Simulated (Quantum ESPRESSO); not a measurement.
# Band extrema and thermoelectric coefficients of GeCl2 (invented, CdI2 type), part 6 of 7

Wanted: the gap, valleys, effective masses and constant-relaxation-time transport of GeCl2 (invented, CdI2 type).

Quantum ESPRESSO 7.5; DFT PBEsol, scalar-relativistic, plane waves, GBRV ultrasoft pseudopotentials.

So far. Step 4 (Ground state): At this level the gap is 2.34 eV on the k-mesh of the self-consistent run, which can miss the band edges. Step 6 (Bands along a path): On this path the gap is indirect, 2.34 eV, with the valence top at H and the conduction bottom at A. The least direct gap is 2.72 eV. The relaxed cell has a = 3.851, c = 6.237 Å (conventional setting).

## Step 8: Locating the extrema

Input file bands.in:

```
&CONTROL
  verbosity = 'high'
  calculation = 'bands'
  prefix      = 'x'
  outdir      = './tmp'
  pseudo_dir  = './pseudo'
/
&SYSTEM
  nbnd = 23
  ibrav       = 0
  nat         = 3
  ntyp        = 2
  ecutwfc     = 45.0
  ecutrho     = 270.0
  occupations = 'fixed'
/
&ELECTRONS
  diago_full_acc = .true.
  diago_thr_init = 1.0d-9
  conv_thr         = 1.0d-12
  mixing_beta      = 0.7
  electron_maxstep = 100
/
ATOMIC_SPECIES
 Ge     72.6300  Ge.upf
 Cl     35.4500  Cl.upf
CELL_PARAMETERS angstrom
     3.851353676    0.000000000    0.000000000
    -1.925676838    3.335370122    0.000000000
     0.000000000    0.000000000    6.236632778
ATOMIC_POSITIONS crystal
 Ge     0.000000000   0.000000000   0.000000000
 Cl     0.333333333   0.666666667   0.235286238
 Cl     0.666666667   0.333333333   0.764713762
K_POINTS crystal
 19
   0.162516730  0.162516730  0.000000000 1
   0.173208402  0.157170895  0.000000000 1
   0.162516730  0.171775990  0.000000000 1
   0.162516730  0.162516730  0.017313401 1
   0.170076884  0.165283939  0.000000000 1
   0.170076884  0.152189369  0.000000000 1
   0.170076884  0.158736654  0.012242423 1
   0.170076884  0.158736654 -0.012242423 1
   0.162516730  0.169064015  0.012242423 1
   0.162516730  0.169064015 -0.012242423 1
   0.151825059  0.167862566  0.000000000 1
   0.162516730  0.153257471  0.000000000 1
   0.162516730  0.162516730 -0.017313401 1
   0.154956577  0.159749522  0.000000000 1
   0.154956577  0.172844092  0.000000000 1
   0.154956577  0.166296807 -0.012242423 1
   0.154956577  0.166296807  0.012242423 1
   0.162516730  0.155969445 -0.012242423 1
   0.162516730  0.155969445  0.012242423 1
```

The run is started by

```bash
> OMP_NUM_THREADS=1 mpirun -n 4 pw.x -nk 4 -in bands.in > bands.out
```

Log:

```text
[banner, memory and clock lines left out]
Program PWSCF v.7.5

     Atomic positions and unit cell read from directory:
     ./tmp/x.save/

     Message from routine setup:
     using ibrav=0 with symmetry is DISCOURAGED, use correct ibrav instead

     G-vector sticks info

     bravais-lattice index     =            0
     lattice parameter (alat)  =       7.2780  a.u.
     unit-cell volume          =     540.6351 (a.u.)^3
     number of atoms/cell      =            3
     number of atomic types    =            2
     number of electrons       =        28.00
[...]
k = 0.1625 0.2922 0.0000 (  2754 PWs)   bands (ev):

[...]
7.4587  10.4487  10.8355  11.9431  13.5250  14.1796  14.8474

          k = 0.1625 0.2815 0.0107 (  2749 PWs)   bands (ev):

[...]
7.4370  10.4653  10.8645  11.9369  13.4599  14.1455  14.7183

     [... levels at further points cut ...]
          k = 0.1625 0.2739 0.0076 (  2750 PWs)   bands (ev):

   -21.0927 -21.0879 -21.0849 -21.0827 -21.0792 -11.8223 -11.2555  -4.1815
    -0.6947  -0.6420   0.4659   0.5711   1.1130   2.6850   6.6028   6.6591
     7.4207  10.4750  10.8874  11.9342  13.4284  14.1120  14.6277

     XML data file, pseudopotentials, collected wavefunctions
```

Wall time 4.6 s (4 MPI ranks of Arm Neoverse V1, shared host); peak memory 0.09 GiB.

## Step 9: Effective masses

Central differences along 13 directions give the curvature at each extremum. Two step lengths are used, which the caption names.

Input file bands.in:

```
&CONTROL
  verbosity = 'high'
  calculation = 'bands'
  prefix      = 'x'
  outdir      = './tmp'
  pseudo_dir  = './pseudo'
/
&SYSTEM
  nbnd = 23
  ibrav       = 0
  nat         = 3
  ntyp        = 2
  ecutwfc     = 45.0
  ecutrho     = 270.0
  occupations = 'fixed'
/
&ELECTRONS
  diago_full_acc = .true.
  diago_thr_init = 1.0d-9
  conv_thr         = 1.0d-12
  mixing_beta      = 0.7
  electron_maxstep = 100
/
ATOMIC_SPECIES
 Ge     72.6300  Ge.upf
 Cl     35.4500  Cl.upf
CELL_PARAMETERS angstrom
     3.851353676    0.000000000    0.000000000
    -1.925676838    3.335370122    0.000000000
     0.000000000    0.000000000    6.236632778
ATOMIC_POSITIONS crystal
 Ge     0.000000000   0.000000000   0.000000000
 Cl     0.333333333   0.666666667   0.235286238
 Cl     0.666666667   0.333333333   0.764713762
K_POINTS crystal
 159
   0.000000000  0.000000000 -0.500000000 1
   0.024518479 -0.012259240 -0.500000000 1
   0.000000000  0.021233626 -0.500000000 1
   0.000000000  0.000000000 -0.460296363 1
   0.017337183  0.006345849 -0.500000000 1
   0.017337183 -0.023683032 -0.500000000 1
   0.017337183 -0.008668591 -0.471925289 1
   0.017337183 -0.008668591 -0.528074711 1
      [... 151 more points cut here ...]
```

Log:

```text
[banner, memory and clock lines left out]
Program PWSCF v.7.5

     Atomic positions and unit cell read from directory:
     ./tmp/x.save/

     Message from routine setup:
     using ibrav=0 with symmetry is DISCOURAGED, use correct ibrav instead

     G-vector sticks info

     bravais-lattice index     =            0
     lattice parameter (alat)  =       7.2780  a.u.
     unit-cell volume          =     540.6351 (a.u.)^3
     number of atoms/cell      =            3
     number of atomic types    =            2
     number of electrons       =        28.00
     number of Kohn-Sham states=           23
     kinetic-energy cutoff     =      45.0000  Ry
     charge density cutoff     =     270.0000  Ry
     Exchange-correlation= SLA  PW   PSX  PSC
                           (   1   4  10   8   0   0   0)

     celldm(1)=   7.278004  celldm(2)=   0.000000  celldm(3)=   0.000000
     celldm(4)=   0.000000  celldm(5)=   0.000000  celldm(6)=   0.000000

     crystal axes: (cart. coord. in units of alat)
               a(1) = (   1.000000   0.000000   0.000000 )
               a(2) = (  -0.500000   0.866025   0.000000 )
               a(3) = (   0.000000   0.000000   1.619335 )

     reciprocal axes: (cart. coord. in units 2 pi/alat)
               b(1) = (  1.000000  0.577350 -0.000000 )
               b(2) = (  0.000000  1.154701  0.000000 )
               b(3) = (  0.000000 -0.000000  0.617537 )

     PseudoPot. # 1 for Ge read from file:
     ./pseudo/Ge.upf
     Pseudo is Ultrasoft + core correction, Zval = 14.0
     Using radial grid of  873 points,  6 beta functions with:
                l(1) =   0
                l(2) =   0
                l(3) =   1
                l(4) =   1
                l(5) =   2
                l(6) =   2
     Q(r) pseudized with  8 coefficients,  rinner =    1.400   1.400   1.400
                                                       1.400   1.400

     PseudoPot. # 2 for Cl read from file:
     ./pseudo/Cl.upf
     Pseudo is Ultrasoft + core correction, Zval =  7.0
     Using radial grid of  909 points,  6 beta functions with:
                l(1) =   0
                l(2) =   0
                l(3) =   1
                l(4) =   1
                l(5) =   2
                l(6) =   2
     Q(r) pseudized with  8 coefficients,  rinner =    1.300   1.300   1.300
                                                       1.300   1.300

     atomic species   valence    mass     pseudopotential
     Ge               14.00    72.63000     Ge( 1.00)
     Cl                7.00    35.45000     Cl( 1.00)

     12 Sym. Ops., with inversion, found

   Cartesian axes

     site n.     atom                  positions (alat units)
         1        Ge     tau(   1) = (   0.0000000   0.0000000   0.0000000  )
         2        Cl     tau(   2) = (  -0.0000000   0.5773503   0.3810073  )
         3        Cl     tau(   3) = (   0.5000000   0.2886751   1.2383280  )

   Crystallographic axes

     site n.     atom                  positions (cryst. coord.)
         1        Ge     tau(   1) = (  0.0000000  0.0000000  0.0000000  )
         2        Cl     tau(   2) = (  0.3333333  0.6666667  0.2352862  )
         3        Cl     tau(   3) = (  0.6666667  0.3333333  0.7647138  )

     number of k points=   159
                       cart. coord. in units 2pi/alat
        k(    1) = (   0.0000000   0.0000000  -0.3087687), wk =   0.0125786
        k(    2) = (   0.0245185  -0.0000000  -0.3087687), wk =   0.0125786
        k(    3) = (   0.0000000   0.0245185  -0.3087687), wk =   0.0125786
        k(    4) = (   0.0000000   0.0000000  -0.2842502), wk =   0.0125786
        k(    5) = (   0.0173372   0.0173372  -0.3087687), wk =   0.0125786
        k(    6) = (   0.0173372  -0.0173372  -0.3087687), wk =   0.0125786
        [...]

                       cryst. coord.
        k(    1) = (   0.0000000   0.0000000  -0.5000000), wk =   0.0125786
        k(    2) = (   0.0245185  -0.0122592  -0.5000000), wk =   0.0125786
        k(    3) = (   0.0000000   0.0212336  -0.5000000), wk =   0.0125786
        k(    4) = (   0.0000000   0.0000000  -0.4602964), wk =   0.0125786
        k(    5) = (   0.0173372   0.0063458  -0.5000000), wk =   0.0125786
        k(    6) = (   0.0173372  -0.0236830  -0.5000000), wk =   0.0125786
        [...]

     Dense  grid:    40411 G-vectors     FFT dimensions: (  40,  40,  64)

     Smooth grid:    21951 G-vectors     FFT dimensions: (  32,  32,  54)

     Dynamical RAM for                 wfc:       0.97 MB

     Dynamical RAM for     wfc (w. buffer):       0.97 MB

     Dynamical RAM for           str. fact:       1.23 MB

     Dynamical RAM for           local pot:       0.00 MB

     Dynamical RAM for          nlocal pot:       2.27 MB

     Dynamical RAM for                qrad:       2.64 MB

     Dynamical RAM for          rho,v,vnew:       4.19 MB

     Dynamical RAM for           G-vectors:       2.48 MB

     Dynamical RAM for          h,s,v(r/c):       0.10 MB

     Dynamical RAM for          <psi|beta>:       0.02 MB

     Dynamical RAM for                 psi:       1.93 MB

     Dynamical RAM for                hpsi:       1.93 MB

     Dynamical RAM for                spsi:       1.93 MB

     Dynamical RAM for      wfcinit/wfcrot:       1.95 MB

     Dynamical RAM for           addusdens:      29.44 MB

     The potential is recalculated from file :
     ./tmp/x.save/charge-density

     negative rho (up, down):  2.997E-02 0.000E+00
     Starting wfcs are   17 randomized atomic wfcs +    6 random wfcs

     Band Structure Calculation
     Davidson diagonalization with overlap

     Computing kpt #:     1  of    40 on this pool

     Computing kpt #:     2  of    40 on this pool

     Computing kpt #:     3  of    40 on this pool

     Computing kpt #:     4  of    40 on this pool

     Computing kpt #:     5  of    40 on this pool

     Computing kpt #:     6  of    40 on this pool

     Computing kpt #:     7  of    40 on this pool

     Computing kpt #:     8  of    40 on this pool

     Computing kpt #:     9  of    40 on this pool

     Computing kpt #:    10  of    40 on this pool

     Computing kpt #:    11  of    40 on this pool

     Computing kpt #:    12  of    40 on this pool

     Computing kpt #:    13  of    40 on this pool

     Computing kpt #:    14  of    40 on this pool

     Computing kpt #:    15  of    40 on this pool

     Computing kpt #:    16  of    40 on this pool

[...]
Computing kpt #:    33  of    40 on this pool

     Computing kpt #:    34  of    40 on this pool

     Computing kpt #:    35  of    40 on this pool

     Computing kpt #:    36  of    40 on this pool

     Computing kpt #:    37  of    40 on this pool

     Computing kpt #:    38  of    40 on this pool

     Computing kpt #:    39  of    40 on this pool

     Computing kpt #:    40  of    40 on this pool

     ethr =  1.00E-09,  avg # of iterations = 33.0

     End of band structure calculation

          k = 0.0000 0.0000-0.3088 (  2786 PWs)   bands (ev):

   -21.0884 -21.0884 -21.0874 -21.0821 -21.0821 -12.1099 -11.4789  -3.7084
     0.4318   0.7548   0.7548   0.8872   0.8872   2.4632   5.1873   6.7122
     6.7122  11.3437  11.5762  12.0231  12.0231  13.5089  14.4036

          k = 0.0245-0.0000-0.3088 (  2786 PWs)   bands (ev):

   -21.0885 -21.0884 -21.0874 -21.0821 -21.0821 -12.1075 -11.4777  -3.7112
     0.4314   0.7329   0.7410   0.8838   0.8941   2.4702   5.2048   6.7124
     6.7181  11.3239  11.5812  12.0081  12.0324  13.5209  14.3970

          k = 0.0000 0.0245-0.3088 (  2786 PWs)   bands (ev):

   -21.0885 -21.0884 -21.0874 -21.0821 -21.0821 -12.1075 -11.4777  -3.7112
     0.4314   0.7323   0.7417   0.8831   0.8946   2.4702   5.2048   6.7124
     6.7181  11.3239  11.5812  12.0081  12.0324  13.5209  14.3970

          k = 0.0000 0.0000-0.2843 (  2786 PWs)   bands (ev):

   -21.0884 -21.0884 -21.0874 -21.0821 -21.0821 -12.1112 -11.4771  -3.7113
     0.4400   0.7552   0.7552   0.8867   0.8867   2.4560   5.1896   6.7134
     6.7134  11.2975  11.6150  12.0270  12.0270  13.5282  14.3977

     [... levels at further points cut ...]
          k = 0.1909 0.2532-0.0283 (  2749 PWs)   bands (ev):

   -21.0928 -21.0878 -21.0850 -21.0826 -21.0793 -11.8242 -11.2575  -4.1812
    -0.7439  -0.5522   0.3884   0.6511   1.1067   2.6592   6.4671   6.8055
     7.4230  10.4303  10.9592  11.8776  13.4001  14.1541  14.6245

     XML data file, pseudopotentials, collected wavefunctions
```

It took 30 s on 4 MPI ranks; peak memory 0.09 GiB; 2 min of CPU time.

This step gave:

```
gap                             : 2.342 eV
least direct gap at the extrema : 2.724 eV
```

Principal masses from central differences at 0.008 and 0.03 1/Å; none where several bands meet, where no mass tensor could be fitted or where the gap at the point is too small for a parabola; 0.04 and 0.08 1/Å away from Γ, extrapolated to zero step, since the plane-wave count jumps with k; further search points (duplicates, points on the flank of a listed extremum, points without a mass tensor) are left out. Band extrema:

| band | point | k1 | k2 | k3 | valleys in the zone | degeneracy | E - E_VBM (eV) | direct gap there (eV) | m1 (m_e) | m2 (m_e) | m3 (m_e) | DOS mass of one valley (m_e) | conductivity mass (m_e) | non-parabolicity (1/eV) |
| --- | --- | --- | --- | --- | --- | --- | --- | --- | --- | --- | --- | --- | --- | --- |
| conduction | A | 0 | 0 | 0.5 | 1 | 1 | 2.342 | 2.724 | 0.345 | 0.345 | 2.62 | 0.678 | 0.486 | - |
| valence | H | 0.3333 | 0.3333 | 0.5 | 2 | 1 | 0 | 4.261 | 1.22 | 1.22 | 1.63 | 1.34 | 1.33 | - |

Cartesian directions of the cell. Directional masses, by row:

| band | point | branch from the edge | offset from the edge (eV) | m along 100 (m_e) | m along 010 (m_e) | m along 001 (m_e) | m along 110 (m_e) | m along 101 (m_e) | m along 011 (m_e) | m along 111 (m_e) |
| --- | --- | --- | --- | --- | --- | --- | --- | --- | --- | --- |
| conduction | A | 1 | 0 | 0.345 | 0.345 | 2.62 | 0.345 | 0.61 | 0.61 | 0.486 |
| valence | H | 1 | 0 | 1.22 | 1.22 | 1.63 | 1.22 | 1.39 | 1.4 | 1.33 |

Band alignment, in eV, zero at the valence-band maximum:

|  | energy (eV) |
| --- | --- |
| conduction A | 2.34 |
| valence H | 0.00 |
| valence Γ-K 0.49 | -0.16 |

The refined gap is 2.342 eV, within a few meV of the value on the ground-state mesh.

(Part 6 of 7 ends here.)

[Launcher and loader lines and one remark on files are left out of these logs.]

[Logs are printed without paths, hosts, clocks, repeated set-up lines and the standing remarks that a program may print on its own settings, such as how far it seeks lower states.]

[Hosts, paths, dates, database ids (printed as entryN), source tags and the programs' standing remarks are cut or masked in the printed files.]
